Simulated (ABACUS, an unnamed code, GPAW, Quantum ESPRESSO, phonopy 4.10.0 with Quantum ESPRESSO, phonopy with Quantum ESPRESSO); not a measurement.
# TaTl (Pm-3m): zone-centre modes from displaced atoms

Is this structure of TaTl (Pm-3m) stable at the zone centre?

Program: Quantum ESPRESSO 7.5. Level of theory: DFT LDA, plane waves, GBRV ultrasoft pseudopotentials (first level). Results are calculated unless marked as measured.

Most raw output is cut from this account.

The structure was built from a prototype and need not be the compound's stable phase.

## Step 1: Starting point

Symmetry: Pm-3m, No. 221, cubic system. Conventional cell: a = 3.548 Å, b = 3.548 Å, c = 3.548 Å, α = 90.00°, β = 90.00°, γ = 90.00°. Ta has 8 Tl at 3.07 Å nearest. Nearest to Tl lie 8 Ta at 3.07 Å. Farther neighbours are not listed.

As a file:

```cif
data_structure
_symmetry_space_group_name_H-M 'P 1'
_symmetry_Int_Tables_number 1
_cell_length_a 3.5476
_cell_length_b 3.5476
_cell_length_c 3.5476
_cell_angle_alpha 90.000
_cell_angle_beta 90.000
_cell_angle_gamma 90.000
_cell_volume 44.65
loop_
_atom_site_label
_atom_site_type_symbol
_atom_site_fract_x
_atom_site_fract_y
_atom_site_fract_z
_atom_site_occupancy
Ta1 Ta 0.00000 0.00000 0.00000 1
Tl2 Tl 0.50000 0.50000 0.50000 1
```

## Step 2: A probe with smearing

A cheap run with smearing and empty bands tells whether the crystal has a gap, which sets the smearing width and the k meshes later on.

This step: DFT LDA, scalar-relativistic, plane waves, PAW; PAW set soft_1 (unnamed code).

The input, input.yaml:

```yaml
crystal:
  lattice:
    - [3.54764772, 0.0, 0.0]
    - [0.0, 3.54764772, 0.0]
    - [0.0, 0.0, 3.54764772]
  atoms:
    - { symbol: Ta, position: [0.0, 0.0, 0.0] }
    - { symbol: Tl, position: [0.5, 0.5, 0.5] }
kpoints:
  mp_grid: { grid: [6, 6, 6] }
hamiltonian:
  xc: lda
  pseudopotentials: { kind: paw, paw: { folder: soft_1 }, xc_functional: pbe }
scf:
  occupations: { method: gaussian, width: 0.1 }
output:
  forces: true
  stress: true
  eigenvalues: true
```

Run with:

```bash
$ dft run input.yaml --threads 2 --pin off --max-ram 5120MiB --backend cpu --events-out ev --progress --plain --runs-dir out
```

Elapsed: 9.1 s, on 2 threads of Intel Xeon Platinum 8488C (Sapphire Rapids), shared host; peak memory 0.38 GiB; 3.1 s of CPU time.

Numbers from this step:

```
pressure          : -16.55 GPa
volume per atom   : 22.33 Å³
gap on the k-mesh : 0 eV
```

No gap opens on this mesh, so smearing is kept; the start stands at -17 GPa.

## Step 3: Relaxing the cell, Quantum ESPRESSO LDA

A level has its own equilibrium cell, which is sought here; levels that aren't relaxed below take the first one's cell. Plane waves with GBRV ultrasoft potentials: the basis doesn't move with the atoms and converges with the cutoff.

This step: DFT LDA, plane waves, GBRV ultrasoft pseudopotentials (Quantum ESPRESSO 7.5).

The input, relax.py:

```python
import os
import numpy as np
from ase.io import read, write
from ase.calculators.espresso import Espresso, EspressoProfile
from ase.constraints import FixSymmetry
from ase.optimize import BFGS
from ase.filters import FrechetCellFilter

def calculator(label):
    return Espresso(profile=EspressoProfile(command='mpirun -n 2 pw.x -nk 2', pseudo_dir=os.path.abspath('pseudo')), directory=label,
                    pseudopotentials={'Ta': 'Ta.upf', 'Tl': 'Tl.upf'}, kpts=(12, 12, 12),
                    input_data=dict(ecutwfc=54.0, ecutrho=324.0, occupations='smearing', smearing='fd', degauss=0.00735, conv_thr=1e-10,
                                    mixing_beta=0.7, electron_maxstep=200, tprnfor=True, tstress=True))

atoms = read('POSCAR')
atoms.set_constraint(FixSymmetry(atoms, symprec=1e-3))
atoms.calc = calculator('relax')
opt = BFGS(FrechetCellFilter(atoms), trajectory='relax.traj')
if not opt.run(fmax=0.002, steps=80):
    raise RuntimeError('relaxation not converged')
print('cell', atoms.cell.cellpar().round(4), 'volume per atom', round(atoms.get_volume() / len(atoms), 4))
```

The input, POSCAR:

```
Ta Tl
 1.0000000000000000
     3.5476477200000001    0.0000000000000000    0.0000000000000000
     0.0000000000000000    3.5476477200000001    0.0000000000000000
     0.0000000000000000    0.0000000000000000    3.5476477200000001
 Ta  Tl 
   1   1
Direct
  0.0000000000000000  0.0000000000000000  0.0000000000000000
  0.5000000000000000  0.5000000000000000  0.5000000000000000
```

Run with:

```bash
$ python relax.py
```

Hardware: 2 MPI ranks.

The steps of the relaxation:

```csv
step,energy less that of the first step (eV),volume (Å³)
1,0.0000,44.65
2,-0.2018,42.47
3,-0.3739,36.73
4,-0.3978,38.20
5,-0.3980,38.00
6,-0.3979,37.99
```

```csv
"conventional cell, symmetrised",before,after,change
a (Å),3.548,3.362,-5.2 %
b (Å),3.548,3.362,-5.2 %
c (Å),3.548,3.362,-5.2 %
volume (Å³/atom),22.33,18.99,-14.9 %
```

Final coordinates:

```xyz
2
Lattice="3.3617 0.0000 0.0000 0.0000 3.3617 0.0000 0.0000 0.0000 3.3617" Properties=species:S:1:pos:R:3 pbc="T T T"
Ta    0.0000    0.0000    0.0000
Tl    1.6808    1.6808    1.6808
```

Worked out from the results:

* volume per atom: 18.99 Å³

The cutoff is raised for this step, since the stress converges more slowly than the forces and a low one would shrink the cell.

## Step 4: Forces on displaced atoms, Quantum ESPRESSO LDA (own cell)

At the zone centre all cells move alike, so single atoms of the unit cell are moved, by 0.02 Å along the few directions that symmetry leaves unlike.

The input, forces.py:

```python
import os
import numpy as np
from ase.io import read, write
from ase.calculators.espresso import Espresso, EspressoProfile
from glob import glob

def calculator(label):
    return Espresso(profile=EspressoProfile(command='mpirun -n 2 pw.x -nk 2', pseudo_dir=os.path.abspath('pseudo')), directory=label,
                    pseudopotentials={'Ta': 'Ta.upf', 'Tl': 'Tl.upf'}, kpts=(12, 12, 12),
                    input_data=dict(ecutwfc=40.0, ecutrho=240.0, occupations='smearing', smearing='fd', degauss=0.00735, conv_thr=1e-10,
                                    mixing_beta=0.7, electron_maxstep=200, tprnfor=True, tstress=False))

forces = []
for name in sorted(glob('POSCAR-*')):
    atoms = read(name, format='vasp')
    atoms.calc = calculator(name.replace('POSCAR', 'disp'))
    forces.append(atoms.get_forces())
    print(name, 'energy', round(atoms.get_potential_energy(), 6), 'eV  largest force', round(float(abs(forces[-1]).max()), 5), 'eV/A', flush=True)
np.save('forces.npy', np.array(forces))
```

The input, POSCAR:

```
Ta Tl
 1.0000000000000000
     3.3616728999999999    0.0000000000000000    0.0000000000000000
     0.0000000000000000    3.3616728999999999    0.0000000000000000
     0.0000000000000000    0.0000000000000000    3.3616728999999999
 Ta  Tl 
   1   1
Direct
  0.0000000000000000  0.0000000000000000  0.0000000000000000
  0.5000000000000000  0.5000000000000000  0.5000000000000000
```

The input, displace.py:

```python
import phonopy
from phonopy.interface.calculator import read_crystal_structure, write_supercells_with_displacements

cell, info = read_crystal_structure('POSCAR', interface_mode='vasp')
ph = phonopy.Phonopy(cell, supercell_matrix=[1, 1, 1], primitive_matrix='P')
ph.generate_displacements(distance=0.02)
write_supercells_with_displacements('vasp', ph.supercell, ph.supercells_with_displacements)
ph.save('phonopy_disp.yaml')
print(len(ph.supercells_with_displacements), 'displaced supercells of', len(ph.supercell), 'atoms')
```

Run with:

```bash
$ python displace.py
$ python forces.py
```

The largest force component is 0.17 eV/Å. The forces are taken at 40 Ry, well under the cutoff of the relaxation, so they carry a larger basis error.

## Step 5: Force constants by phonopy, Quantum ESPRESSO LDA (own cell)

Forces over shifts give the constants, symmetry fills in the rest, and the drift of the forces is removed so that the acoustic modes vanish at Γ.

The input, phonons.py:

```python
import numpy as np
import phonopy

ph = phonopy.load('phonopy_disp.yaml', produce_fc=False, is_nac=False)
f = np.load('forces.npy')
ph.forces = f - f.mean(axis=1, keepdims=True)
ph.produce_force_constants()
ph.symmetrize_force_constants()
ph.run_qpoints([[0, 0, 0]])
print('THz', np.round(ph.qpoints.frequencies[0], 3))
ph.set_irreps([0, 0, 0], degeneracy_tolerance=0.05)
ph.show_irreps()
```

Run with:

```bash
$ python phonons.py
```

Worked out from the results:

* highest optical zone-centre mode (no LO-TO term): 154.5 cm⁻¹
* lowest optical zone-centre mode: 154.5 cm⁻¹

No LO-TO term; unit eigenvectors of the mass-weighted matrix. Modes at Γ, with each element's share of the kinetic energy:

```
mode  frequency (cm⁻¹)  symmetry  Ta %  Tl %
   1               0.0       T1u    47    53
   2               0.0       T1u    47    53
   3               0.0       T1u    47    53
   4             154.5       T1u    53    47
   5             154.5       T1u    53    47
   6             154.5       T1u    53    47
```

Displacements in mode 4 (154.5 cm⁻¹), the largest set to 1:
```
Ta1  0.00  0.00  1.00
Tl2  0.00  0.00 -0.89
```

The lowest optical mode at Γ lies at 154 cm⁻¹.

## Step 6: The level's own cell, ABACUS LDA

A level has its own equilibrium cell, which is sought here; levels that aren't relaxed below take the first one's cell. Plane waves with PseudoDojo NC potentials: the basis doesn't move with the atoms and converges with the cutoff.

This step: DFT LDA, scalar-relativistic, plane waves, PseudoDojo norm-conserving pseudopotentials (ABACUS 3.10.1).

The input, relax.py:

```python
import os
import numpy as np
from ase.io import read, write
import re
import subprocess
from ase.calculators.calculator import Calculator, all_changes
from ase.data import atomic_masses, atomic_numbers
from ase.units import Bohr, GPa
from ase.constraints import FixSymmetry
from ase.optimize import BFGS
from ase.filters import FrechetCellFilter

INPUT = """INPUT_PARAMETERS
calculation scf
basis_type pw
dft_functional lda
ecutwfc 65.0
pseudo_dir ../pseudo
smearing_method fd
smearing_sigma 0.00735
scf_thr 1e-10
scf_nmax 200
mixing_type broyden
mixing_beta 0.5
symmetry 1
cal_force 1
cal_stress 1
"""
KPT = "K_POINTS\n0\nGamma\n12 12 12 0 0 0\n"


class Abacus(Calculator):
    implemented_properties = ['energy', 'free_energy', 'forces', 'stress']

    def calculate(self, atoms=None, properties=None, system_changes=all_changes):
        super().calculate(atoms, properties, system_changes)
        a, d = self.atoms, self.directory
        elements = list(dict.fromkeys(a.symbols))
        stru = 'ATOMIC_SPECIES\n' + ''.join(f'{e} {atomic_masses[atomic_numbers[e]]:.4f} {e}.upf\n' for e in elements)
        stru += f'\nLATTICE_CONSTANT\n{1 / Bohr:.10f}\n\nLATTICE_VECTORS\n' + ''.join('%.10f %.10f %.10f\n' % tuple(v) for v in a.cell)
        stru += '\nATOMIC_POSITIONS\nDirect\n'
        for e in elements:
            x = a.get_scaled_positions(wrap=False)[a.symbols == e]
            stru += f'\n{e}\n0.0\n{len(x)}\n' + ''.join('%.10f %.10f %.10f 1 1 1\n' % tuple(v) for v in x)
        os.makedirs(d, exist_ok=True)
        for name, text in (('INPUT', INPUT), ('KPT', KPT), ('STRU', stru)):
            open(f'{d}/{name}', 'w').write(text)
        subprocess.run('abacus > abacus.out', shell=True, cwd=d, check=True)
        log = open(f'{d}/OUT.ABACUS/running_scf.log').read()
        if 'convergence has not been achieved' in log:
            raise RuntimeError('SCF not converged')
        rows = lambda head, n, k: np.array([l.split()[-3:] for l in log.split(head)[-1].split('\n') if len(l.split()) == k and re.search(r'\d\.\d', l)][:n], float)
        self.results['energy'] = self.results['free_energy'] = float(re.findall(r'!FINAL_ETOT_IS\s+(\S+)', log)[-1])
        self.results['forces'] = rows('TOTAL-FORCE (eV/Angstrom)', len(a), 4)
        if 'TOTAL-STRESS' in log:
            self.results['stress'] = -rows('TOTAL-STRESS (KBAR)', 3, 3).flat[[0, 4, 8, 5, 2, 1]] * 0.1 * GPa


def calculator(label):
    return Abacus(directory=label)

atoms = read('POSCAR')
atoms.set_constraint(FixSymmetry(atoms, symprec=1e-3))
atoms.calc = calculator('relax')
opt = BFGS(FrechetCellFilter(atoms), trajectory='relax.traj')
if not opt.run(fmax=0.002, steps=80):
    raise RuntimeError('relaxation not converged')
print('cell', atoms.cell.cellpar().round(4), 'volume per atom', round(atoms.get_volume() / len(atoms), 4))
```

POSCAR is that of step 4.

Run with:

```bash
$ OMP_NUM_THREADS=2 python relax.py
```

The run was cut off at its time limit.

The time allotted to this level ran out, so this level gives no phonons.

## Step 7: Forces on displaced atoms, GPAW LDA dzp

Atomic orbitals (dzp) on a grid make a smaller and less complete basis than plane waves.

This step: DFT LDA, scalar-relativistic, numerical atomic orbitals (dzp), GPAW PAW setups (GPAW 26.7.0).

The input, forces.py:

```python
import os
import numpy as np
from ase.io import read, write
from gpaw import GPAW, FermiDirac
from glob import glob
from ase.parallel import parprint, world

def calculator(label):
    return GPAW(mode='lcao', basis='dzp', h=0.14, xc='LDA', kpts={'size': (12, 12, 12), 'gamma': True},
                occupations=FermiDirac(0.1), convergence={'density': 1e-7}, maxiter=200, txt=label + '.txt')

forces = []
for name in sorted(glob('POSCAR-*')):
    atoms = read(name, format='vasp')
    atoms.calc = calculator(name.replace('POSCAR', 'disp'))
    forces.append(atoms.get_forces())
    parprint(name, 'energy', round(atoms.get_potential_energy(), 6), 'eV  largest force', round(float(abs(forces[-1]).max()), 5), 'eV/A', flush=True)
if world.rank == 0:
    np.save('forces.npy', np.array(forces))
```

POSCAR is that of step 6.

displace.py is that of step 4.

Run with:

```bash
$ python displace.py
$ mpirun -n 2 gpaw python forces.py
```

The run was cut off at its time limit.

The time allotted to this level ran out, so this level gives no phonons.

## Step 8: What came out

```json
{
 "space group after relaxation": "Pm-3m",
 "highest optical zone-centre mode (no LO-TO term) (first level)": "154.5 cm⁻¹"
}
```

**Reading.** With Quantum ESPRESSO LDA the optical modes of TaTl at the zone centre lie at 154 cm⁻¹, so it is stable at Γ. No phonons were obtained from ABACUS LDA and GPAW LDA dzp. These are harmonic frequencies at zero temperature: anharmonic shifts and linewidths and thermal expansion are left out. Spin-orbit coupling is left out, which can matter for the heavy elements here. In a metal the frequencies hang on the k mesh and the smearing, most of all near Kohn anomalies. The unnamed code's run uses PAW files made for PBE under another functional. The structure is a hypothetical one, built on a prototype.

[Host names and launcher messages were left out of these logs when they were recorded.]

[Logs are printed without paths, hosts, clocks, repeated set-up lines and the standing remarks that a program may print on its own settings, such as how far it seeks lower states.]

[Hosts, paths, dates, database ids (printed as entryN), source tags and the programs' standing remarks are cut or masked in the printed files.]
